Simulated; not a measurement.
# Structural relaxation of random alloy of the wurtzite AlN-BN line, x = 0.2778 (72 atoms), part 2 of 3

How does random alloy of the wurtzite AlN-BN line, x = 0.2778 (72 atoms) relax, and what do bonds, charges and levels look like afterwards?

Kohn-Sham DFT, PBE, PAW (set soft_2), plane waves.

The cell: 10 B, 36 N and 26 Al. The host structure and its lattice constant were typed by rule, without a check against the phase diagram.

So far. Step 3 (Cell and atoms relaxed): The relaxation changed the energy by -214 meV/atom, and atoms moved by 0.21 Å r.m.s., 0.58 Å at most.

### 4. Local order after relaxation

Bonds before and after, by the cutoffs listed below:

```
pair  bonds before  bonds after  mean before (Å)  mean after (Å)  spread before (Å)  spread after (Å)
N-Al           104          104            1.812           1.889              0.029             0.036
 N-B            39           37            1.816           1.629              0.028             0.085
```

Density 3.23 g/cm³, 9.387 Å³ an atom.

Pair distribution functions g(r), in bins of 0.2 Å:

```
r (Å)  total   N-N  N-Al   N-B  Al-Al  Al-B   B-B
 1.40   0.10  0.00  0.00  0.69   0.00  0.00  0.00
 1.60   1.09  0.00  0.00  7.85   0.00  0.00  0.00
 1.80   2.15  0.00  5.20  1.98   0.00  0.00  0.00
 2.00   1.14  0.00  3.15  0.00   0.00  0.00  0.00
 2.20   0.00  0.00  0.00  0.00   0.00  0.00  0.00
 2.40   0.03  0.00  0.00  0.13   0.00  0.00  0.88
 2.60   0.61  1.80  0.04  0.31   0.00  0.44  3.13
 2.80   0.93  1.08  0.33  0.00   0.96  3.25  4.79
 3.00   2.90  4.71  0.39  0.83   7.55  4.53  1.84
 3.20   1.28  2.27  0.52  1.38   1.67  0.93  1.04
 3.40   1.02  0.25  1.91  1.68   0.00  0.09  1.42
 3.60   1.07  0.03  2.23  1.74   0.00  0.08  0.43
 3.80   0.49  0.20  0.89  0.67   0.00  0.14  0.78
 4.00   0.53  0.46  0.43  1.13   0.34  0.51  0.34
 4.20   1.20  1.02  1.24  1.26   1.39  1.23  0.61
 4.40   1.06  0.72  1.35  1.54   0.71  0.70  0.56
 4.60   0.93  0.47  1.62  1.09   0.15  0.44  0.75
 4.80   0.66  0.67  0.84  0.46   0.38  0.67  0.48
 5.00   0.69  1.15  0.13  0.51   0.92  1.47  1.08
 5.20   1.29  2.00  0.31  0.36   2.97  2.17  0.99
 5.40   1.32  2.03  0.85  0.77   1.38  1.89  1.47
 5.60   1.37  1.31  1.42  1.23   1.54  1.32  1.54
 5.80   0.89  1.04  0.64  0.95   0.95  1.18  1.13
 6.00   0.98  0.86  1.11  1.10   0.98  0.78  0.00
 6.20   1.05  0.16  1.91  1.61   0.19  0.62  0.69
 6.40   0.93  0.47  1.65  1.34   0.06  0.12  0.26
 6.60   0.79  0.65  0.83  1.13   0.73  0.64  0.61
 6.80   0.97  1.11  0.78  0.78   1.24  1.27  0.46
```

Bonds by pair of elements; cutoffs follow the first minimum of g(r), held within bounds set by covalent radii, and pairs that aren't listed don't count as bonded:

```
pair A-B  cutoff (Å)  bonds  mean length (Å)  spread (Å)  shortest (Å)  B about A  A about B
    N-Al        2.33    104             1.89       0.036          1.82       2.89          4
     N-B        1.89     37             1.63       0.085          1.45       1.03        3.7
```

How many atoms have how many bonded neighbours:

```
element  mean  3   4
     Al     4  0  26
      B   3.7  3   7
      N  3.92  3  33
```

Bond angles, per cent of each kind in bins of 5°:

```
angle (°)  N-Al-N  Al-N-Al  Al-N-B  N-B-N  B-N-B
    90–95     0.0      0.9     0.0    0.0    0.0
   95–100     1.3      5.1     0.0    0.0    0.0
  100–105    16.0     30.8     8.0   13.7   13.3
  105–110    45.5     36.8    32.0   29.4   20.0
  110–115    24.4     20.5    24.0   37.3   20.0
  115–120     9.0      6.0    25.3   15.7   33.3
  120–125     2.6      0.0     6.7    3.9   13.3
  125–130     1.3      0.0     2.7    0.0    0.0
  130–135     0.0      0.0     1.3    0.0    0.0
```

Bond angles (no mean is given where the spread exceeds 20°):

```
  angle  count  mean (°)  spread (°)
 N-Al-N    156       109         5.1
Al-N-Al    117       107         4.8
 Al-N-B     75       113         6.2
  N-B-N     51       111           5
  B-N-B     15       113         5.3
```

Bond length by coordination (bonds to H left out):

```
element  coordination  atoms  mean bond length (Å)
      B             3      3                  1.51
      B             4      7                  1.67
      N             3      3                  1.65
      N             4     33                  1.83
```

Rings of the network by King's shortest-path rule, up to 12 atoms, one path for each pair of neighbours; H, halogens, alkali and alkaline-earth atoms are left out, and the last column divides by all other atoms, bonded or not:

```
ring size (atoms)  rings  per network atom
                6    123              1.71
                8      6             0.083
```

By these cutoffs all Al atoms have 4, 70 % of B atoms have 4 and 92 % of N atoms have 4 bonded neighbours. The N-Al-N angle averages 109° with a spread of 5°. Rings of 6 atoms are the most common (95 % of those counted); sizes run from 6 to 8.

### 5. Single point at the relaxed geometry

The electronic structure is read at the final geometry, in a run of its own.

Input file input.yaml:

```yaml
crystal:
  lattice:
    - [9.00874, 0.02065, -0.04014]
    - [-4.48649, 7.85824, 0.03775]
    - [-0.04323, 0.02199, 9.53492]
  atoms:
    - { symbol: B, position: [0.00783, 0.99029, 0.99868] }
    - { symbol: "N", position: [0.11257, 0.19637, 0.04225] }
    - { symbol: Al, position: [0.11785, 0.21291, 0.24207] }
    - { symbol: "N", position: [0.01701, 0.98935, 0.30721] }
    [... 62 atom lines left out ...]
    - { symbol: Al, position: [0.78537, 0.89214, 0.24505] }
    - { symbol: "N", position: [0.666, 0.66796, 0.30193] }
    - { symbol: Al, position: [0.66835, 0.66764, 0.4997] }
    - { symbol: "N", position: [0.7783, 0.8921, 0.55788] }
    - { symbol: Al, position: [0.78155, 0.88868, 0.7575] }
    - { symbol: "N", position: [0.66767, 0.66223, 0.80458] }
kpoints:
  mp_grid: { grid: [2, 2, 2] }
hamiltonian:
  xc: pbe
scf:
  occupations: { method: fermi_dirac, width: 0.025 }
output:
  forces: true
  stress: true
  populations: true
  dos:
    method: { smearing: { sigma: 0.08 } }
    de: 0.05
    projected: { site_lists: { Al: [Al], B: [B], "N": ["N"] } }
  eigenvalues: true
  write_density: true
  write_potential: true
  volumetric_format: npy
```

Run with:

```bash
> dft run input.yaml --threads 4 --pin off --max-ram 8192MiB --backend cpu --events-out ev --progress --plain --runs-dir out
```

Numbers of over 12 decimals in the logs are rounded to 6 here.

The program printed:

```text
[...]
Crystal: 72 atoms, lattice volume = 675.870 Å³
Basis set: ecut = 420 eV, 13159 PW (Γ), exchange–correlation on 128×128×128 points (8 copies of the dense FFT grid, shifted against one another)
Bands: 216, of which v1, the nominal top of the filled ones, is band 144 counted from 1 (143 counted from 0)
Symmetry: 1 space group operations
[...]
k-points: 8
[...]
SCF iter   1: F=—  HF=-29438.365218 eV  |F-HF|=—  |Δ(HF+E_count)|=         —  Δρ=4.05e-3  dr2=3.67e-1  ethr=1.77e-3  ⟨swp⟩=6.0  Hψ=7901  notcnv=0  defer=252
[...]
SCF iter   9: F=-29438.279390 eV  HF=-29438.279390 eV  |F-HF|=2.33e-8  |Δ(HF+E_count)|=   6.47e-8  Δρ=2.25e-6  dr2=3.15e-8  ethr=3.47e-11  ⟨swp⟩=18.5  Hψ=14261  notcnv=0
SCF 1 converged in 9 iterations: F = -29438.279390 eV  dr2 = 3.15e-8
[...]
SCF converged after 9 iterations
Free energy (F): -29438.279390 eV
[...]
Internal energy: -29438.279390 eV  (E = F + TS)
E sigma→0 (E₀):  -29438.279390 eV
Fermi energy:    10.197493 eV
[...]
--- Forces (eV/Å), atoms counted from 1 ---
  atom   1  B      0.00382692    -0.00101793    -0.00188295
  atom   2  N     -0.00271645    -0.00161946    -0.00124481
  atom   3  Al     0.00270097    -0.00400720    -0.00489927
  atom   4  N      0.00175150     0.00038043     0.00214295
  atom   5  Al     0.00276783    -0.00103789    -0.00274179
  atom   6  N      0.00031646    -0.00269618     0.00044883
  atom   7  Al    -0.00102420    -0.00045592     0.00378821
  atom   8  N      0.00090398    -0.00217126     0.00151944
  atom   9  Al    -0.00277706    -0.00136552     0.00099142
  atom  10  N      0.00388839     0.00568662    -0.00111287
  atom  11  Al    -0.00298738    -0.00011243    -0.00116192
  atom  12  N      0.00065323    -0.00038707     0.00256984
  atom  13  Al     0.00266414     0.00203926    -0.00132626
  atom  14  N     -0.00285926     0.00196067    -0.00162722
[...]
atom  71  Al     0.00125313     0.00491379     0.00006784
  atom  72  N     -0.00030286    -0.00113389    -0.00020338
  max |Σ_I F_I| component: 8.36e-5 eV/Å
--- Stress (GPa, compression-positive) ---
       -0.000539       0.004156       0.001582
        0.004161       0.016587       0.002692
        0.001592       0.002671      -0.008871
  P = ⅓ Tr σ = 0.0024 GPa (0.024 kbar)
--- Band table (eV; the first three rows and the last of 8) ---
[...]
--- Löwdin populations: 72 sites ---
  site symbol       q [e]
     0      B      2.6761
     1      N      5.6699
     2     Al      1.8791
[...]
71      N      6.0789
  spilling = 0.007029 (of n_electrons = 288.000000)
```

The job ended after 52 s (4 threads of Arm Neoverse V1, shared host; peak memory 3.3 GiB).

The run gave:

* free energy: -29438.2794 eV
* free energy per atom: -408.8650 eV/atom
* SCF cycles: 9
* pressure: 0.002392 GPa
* r.m.s. force component: 0.00273 eV/Å
* longest force: 0.01089 eV/Å
* Fermi energy: 10.2 eV
* gap (highest filled to lowest empty level): 3.421 eV
* spilling of the projection: 0.007029

Löwdin charges by element and coordination (they lack the spilled electrons, 0.028 e an atom on average):

```
element  coordination  atoms  mean charge (e)  spread   least    most
     Al           all     26             1.11  0.0221    1.08    1.16
      B           all     10            0.338  0.0272   0.311   0.399
      B             3      3            0.372  0.0237   0.341   0.399
      B             4      7            0.324  0.0098   0.311   0.340
      N           all     36           -0.843   0.173   -1.08  -0.428
      N             3      3           -0.603   0.149  -0.792  -0.428
      N             4     33           -0.865   0.158   -1.08  -0.497
```

Density of states as counts of states in windows of 1 eV (from the Fermi level), total and the larger projections:

```
from (eV)  to (eV)  total   N p  Al p  B p  Al s  N s
      -14      -10    0.0   0.0   0.0  0.0   0.0  0.0
      -10       -9   10.9   6.7   1.0  0.6   0.6  0.3
       -9       -8   23.3  14.3   2.6  2.2   2.2  0.8
       -8       -7   26.1  16.8   3.0  2.0   2.6  1.2
       -7       -6   27.6  18.7   2.9  2.5   1.8  1.3
       -6       -5   31.8  23.2   3.6  2.6   1.3  0.7
       -5       -4   40.5  32.2   4.0  2.0   1.0  0.7
       -4       -3   41.6  35.9   3.3  1.0   0.5  0.3
       -3       -2   11.7  10.5   0.5  0.3   0.1  0.1
       -2       -1    2.4   2.1   0.1  0.1   0.0  0.1
       -1        1    0.0   0.0   0.0  0.0   0.0  0.0
        1        2    2.1   0.2   0.5  0.7   0.2  0.3
        2        3   16.8   2.1   6.6  2.7   0.8  2.4
        3        4   20.6   2.8   8.8  1.7   1.2  3.3
        4        5   21.6   2.9   8.4  2.2   1.6  3.2
```

Between -19 and -14 eV lie 72 more states.

The levels nearest the highest filled one (over half full), pooled over k-points and spins:

```
level less the highest filled one (eV)  occupation
                               -0.0807           2
                               -0.0741           2
                               -0.0406           2
                               -0.0297           2
                               -0.0192           2
                                     0           2
                                  3.42           0
                                  3.48           0
                                  3.49           0
                                  3.63           0
                                  3.64           0
                                  3.65           0
```

Electrostatic potential energy in the ac plane at fractional y = 0.003, with atoms of B and N and Al within 0.2 Å of it. With pseudopotentials it is smooth inside the atoms' cores, unlike the true potential.

Values in eV, 13 rows by 16 columns, each cell a mean:
```
-25  -2  10  10  -4 -15   4  11   9  -2  -4  -3   7  11   9  -8
-23  -2  11  10 -15 -27   3   9   9   5 -17  -9   9  10  10   0
-36 -10   8   8 -15 -27   2   3   3  -1 -38 -27   4   1   5  -7
  8  10   9   9  10  10   9   4   4   9   7   8   6   0   4   9
  7  10  11  11  10   8   9  10  10  10   9   9  10   9   9   8
 -5  -1   8   7  -2  -4  -2   8   9   2  -4  -3   6   9   6  -4
  2  -6   6   3  -5   2  -6   6   7  -5   2  -3   1   9   3  -5
 -3   3  10   8   1  -2   2   9  10   2  -3  -2   6  10   8   1
-36 -11   9   9 -11 -31  -3  10  11  -2 -26  -6   8   6   8  -7
-24  -5   5   5 -11 -30  -3   5   6  -7 -35 -12   4  -3   2  -2
 11  10   8   9  11  10  10   8   8  10   8   9   7   3   6  10
  6   9   8   9   6   1   7   3   8   4  -2   0   8   9  10   9
-36  -7   8   6 -24 -41  -7   5   6  -5   1  -5   3   8   6 -15
```
Columns run along a (9.0 Å; values clipped at the 3rd and 97th percentile), rows up along c (9.5 Å). Atoms in or near the plane, at fractional coordinates: B at (0.01, 0.00), N at (0.02, 0.31), Al at (0.00, 0.50), N at (0.01, 0.82), B at (0.32, 0.01), N at (0.33, 0.30), Al at (0.33, 0.50), N at (0.31, 0.84), Al at (0.65, 0.01), N at (0.64, 0.29), Al at (0.66, 0.49), N at (0.66, 0.82).

Valence density in the ac plane at fractional y = 0.003, with atoms of B and N and Al within 0.2 Å of it. It is the smooth field of the valence electrons, not physical close to the nuclei.

Ten even steps from '_' (0.1 e/Å³) to '@' (3.6 e/Å³), each cell a mean:
```
....__________......____________________________..
::..________..::::..____________....____________..
====..______::++++--..________::----..__________::
%%%%--..__..==@@@@++..______..++@@%%==..______..==
@@%%--..__..--####==..______..++@@@@==..______..++
----..______..::::..________..::++==::..______..::
________________________________....______________
__________________________________________________
__________________________________________________
________________________....____________....______
______________________......__________........____
________________________________________....______
__________________________________________________
__________________________________________________
--::..________..::..__________......____________..
%%##--______..++##==..______..==++==..________..==
@@@@==..__..--%%@@##::______::##@@##::________..++
**++--..__..::**%%++::..__..::**%%**::________..--
......______....::....______..::--::..__________..
__________________________________________________
______________________....________________________
______......______....::::..____________......____
..................::::--::..____________..::......
__......__......__..........____________..........
```
Columns run along a (9.0 Å), rows up along c (9.5 Å). Atoms in or near the plane, at fractional coordinates: B at (0.01, 0.00), N at (0.02, 0.31), Al at (0.00, 0.50), N at (0.01, 0.82), B at (0.32, 0.01), N at (0.33, 0.30), Al at (0.33, 0.50), N at (0.31, 0.84), Al at (0.65, 0.01), N at (0.64, 0.29), Al at (0.66, 0.49), N at (0.66, 0.82).

Mean Löwdin charges: Al +1.11, B +0.34, N -0.84 e (they miss 0.70 % of the electrons, so they add up to more than the cell's charge). The largest share in the top eV of filled states is N p (91 % of the projected weight), and in the lowest eV of empty states Al p (38 % of the projected weight).

A closer look about N26, which has 3 bonded neighbours where the commonest count for N is 4: 14 atoms, nearest first, numbered in the order of the input, with positions taken from that point.

```
atom      x      y      z  distance (Å)  bonds  Löwdin charge (e)
 N26   0.00   0.00   0.00          0.00      3              -0.43
 B33  -1.21   0.48  -0.70          1.48      3               0.40
 B27   0.15   0.13   1.59          1.60      4               0.34
 B25   0.16  -1.57  -0.50          1.65      4               0.32
  N2  -2.58  -0.02  -0.22          2.59      4              -0.67
 N40  -1.17   0.95  -2.14          2.62      4              -0.84
 N18  -1.25  -2.32   0.07          2.63      4              -0.50
 N42   1.49  -2.19   0.06          2.65      3              -0.59
 N36  -1.08   1.01   2.21          2.66      4              -0.84
 B57   2.17   1.31  -0.80          2.66      3               0.38
 N28   0.19  -1.52   2.20          2.68      4              -0.50
 N32   0.12  -1.69  -2.21          2.78      4              -0.69
Al31   0.35   0.10  -2.77          2.80      4               1.14
 N60   1.52   0.95   2.20          2.84      4              -0.86
```

The column of bonds counts only the pairs N-Al within 2.33 Å, N-B within 1.89 Å; other neighbours, such as metal atoms beside each other in a compound, aren't counted, and periodic images can show an atom twice.

### 6. K-mesh 3×3×3

Large cells are often run on few k-points; this run checks whether the reference had enough.

Edit input.yaml of step 5 so:

```diff
@@ -8,3 +8,3 @@
 kpoints:
-  mp_grid: { grid: [2, 2, 2] }
+  mp_grid: { grid: [3, 3, 3] }
 hamiltonian:
@@ -22,4 +22 @@
   eigenvalues: true
-  write_density: true
-  write_potential: true
-  volumetric_format: npy
```

The program printed:

```text
[...]
Crystal: 72 atoms, lattice volume = 675.870 Å³
Basis set: ecut = 420 eV, 13159 PW (Γ), exchange–correlation on 128×128×128 points (8 copies of the dense FFT grid, shifted against one another)
Bands: 216, of which v1, the nominal top of the filled ones, is band 144 counted from 1 (143 counted from 0)
Symmetry: 1 space group operations
[...]
k-points: 14 of 27 (time reversal used)
[...]
SCF iter   1: F=—  HF=-29438.389372 eV  |F-HF|=—  |Δ(HF+E_count)|=         —  Δρ=4.05e-3  dr2=3.66e-1  ethr=1.77e-3  ⟨swp⟩=6.0  Hψ=13872  notcnv=0  defer=464
[...]
SCF iter   8: F=—  HF=-29438.303992 eV  |F-HF|=—  |Δ(HF+E_count)|=   7.97e-8  Δρ=6.13e-6  dr2=1.71e-7  ethr=4.40e-10  ⟨swp⟩=2.0  Hψ=3744  notcnv=0  defer=914
SCF iter   9: F=-29438.303992 eV  HF=-29438.303992 eV  |F-HF|=2.30e-8  |Δ(HF+E_count)|=   6.56e-8  Δρ=2.24e-6  dr2=3.12e-8  ethr=3.47e-11  ⟨swp⟩=15.2  Hψ=18413  notcnv=0
SCF 1 converged in 9 iterations: F = -29438.303992 eV  dr2 = 3.12e-8
[...]
SCF converged after 9 iterations
Free energy (F): -29438.303992 eV
[...]
Internal energy: -29438.303992 eV  (E = F + TS)
E sigma→0 (E₀):  -29438.303992 eV
Fermi energy:    10.205732 eV
[...]
Σ components = -29438.303992   (vs F -29438.303992, Δ=0.00e0)
--- Forces (eV/Å), atoms counted from 1 ---
  atom   1  B      0.00317964     0.00007943    -0.00285541
  atom   2  N     -0.00197509    -0.00420283     0.00123773
  atom   3  Al     0.00154640    -0.00378037    -0.00702372
  atom   4  N      0.00363462    -0.00092214     0.00359454
[...]
atom  72  N     -0.00022240    -0.00069578     0.00203633
  max |Σ_I F_I| component: 7.87e-5 eV/Å
--- Stress (GPa, compression-positive) ---
       -0.002967       0.004523       0.001934
        0.004528       0.010402       0.002862
        0.001944       0.002841       0.019178
  P = ⅓ Tr σ = 0.0089 GPa (0.089 kbar)
--- Band table (eV; the first three rows and the last of 14) ---
[...]
--- Löwdin populations: 72 sites ---
  site symbol       q [e]
     0      B      2.6761
     1      N      5.6698
     2     Al      1.8793
[...]
71      N      6.0788
  spilling = 0.007028 (of n_electrons = 288.000000)
```

The job ended after 2.7 min (4 threads; peak memory 3.7 GiB; 11 min of CPU time).

Geometry and reference: those of the single point at the relaxed geometry.

Forces differ from those of the single point at the relaxed geometry by 1.4 meV/Å r.m.s.; the energy by -0.34 meV/atom. It took 2.7 min and 9 cycles; the reference's time can't be set against it, since the two runs asked for unlike analyses.

### 7. Coarser k-mesh (Γ alone)

 Besides, the k-mesh goes from 2×2×2 to 1×1×1.

Edit input.yaml of step 6 so:

```diff
@@ -8,3 +8,3 @@
 kpoints:
-  mp_grid: { grid: [3, 3, 3] }
+  mp_grid: { grid: [1, 1, 1] }
 hamiltonian:
```

The program printed:

```text
[...]
Crystal: 72 atoms, lattice volume = 675.870 Å³
Basis set: ecut = 420 eV, 13159 PW (Γ), exchange–correlation on 128×128×128 points (8 copies of the dense FFT grid, shifted against one another)
Bands: 216, of which v1, the nominal top of the filled ones, is band 144 counted from 1 (143 counted from 0)
Symmetry: 1 space group operations
[...]
k-points: 1
[...]
SCF iter   1: F=—  HF=-29435.019192 eV  |F-HF|=—  |Δ(HF+E_count)|=         —  Δρ=6.06e-3  dr2=5.99e-1  ethr=1.77e-3  ⟨swp⟩=6.0  Hψ=989  notcnv=0  defer=31
[...]
SCF iter   8: F=—  HF=-29434.873974 eV  |F-HF|=—  |Δ(HF+E_count)|=   4.39e-8  Δρ=6.56e-6  dr2=1.96e-7  ethr=5.83e-10  ⟨swp⟩=2.0  Hψ=275  notcnv=0  defer=64
SCF iter   9: F=-29434.873974 eV  HF=-29434.873974 eV  |F-HF|=1.94e-8  |Δ(HF+E_count)|=   7.39e-8  Δρ=2.12e-6  dr2=2.76e-8  ethr=3.47e-11  ⟨swp⟩=15.0  Hψ=1460  notcnv=0
SCF 1 converged in 9 iterations: F = -29434.873974 eV  dr2 = 2.76e-8
[...]
SCF converged after 9 iterations
Free energy (F): -29434.873974 eV
[...]
Internal energy: -29434.873974 eV  (E = F + TS)
E sigma→0 (E₀):  -29434.873974 eV
Fermi energy:    10.240545 eV
[...]
Σ components = -29434.873974   (vs F -29434.873974, Δ=0.00e0)
--- Forces (eV/Å), atoms counted from 1 ---
  atom   1  B      0.03433790    -0.01257534     0.07430497
  atom   2  N     -0.01538743     0.08168690    -0.17583905
  atom   3  Al     0.07512796    -0.03771344     0.10261374
  atom   4  N     -0.06851498     0.04915138    -0.07288464
[...]
atom  72  N     -0.01504660    -0.02666574    -0.12946827
  max |Σ_I F_I| component: 8.01e-5 eV/Å
--- Stress (GPa, compression-positive) ---
        0.820201      -0.031664      -0.002507
       -0.031659       1.041378       0.026728
       -0.002496       0.026706      -1.486933
  P = ⅓ Tr σ = 0.1249 GPa (1.249 kbar)
--- Band table (eV) ---
[...]
--- Löwdin populations: 72 sites ---
  site symbol       q [e]
     0      B      2.6744
     1      N      5.6756
     2     Al      1.8588
[...]
71      N      6.0916
  spilling = 0.007210 (of n_electrons = 288.000000)
```

Wall time 6.1 s (4 threads); peak memory 0.78 GiB.

Geometry and reference: those of the single point at the relaxed geometry.

Forces differ from those of the single point at the relaxed geometry by 72 meV/Å r.m.s.; the energy by +47 meV/atom, the pressure by +0.12 GPa and the gap by -0.070 eV.

[end of part 2 of 3]

[Logs are printed without paths, hosts, clocks, repeated set-up lines and the standing remarks that a program may print on its own settings, such as how far it seeks lower states.]

[Hosts, paths, dates, database ids (printed as entryN), source tags and the programs' standing remarks are cut or masked in the printed files.]
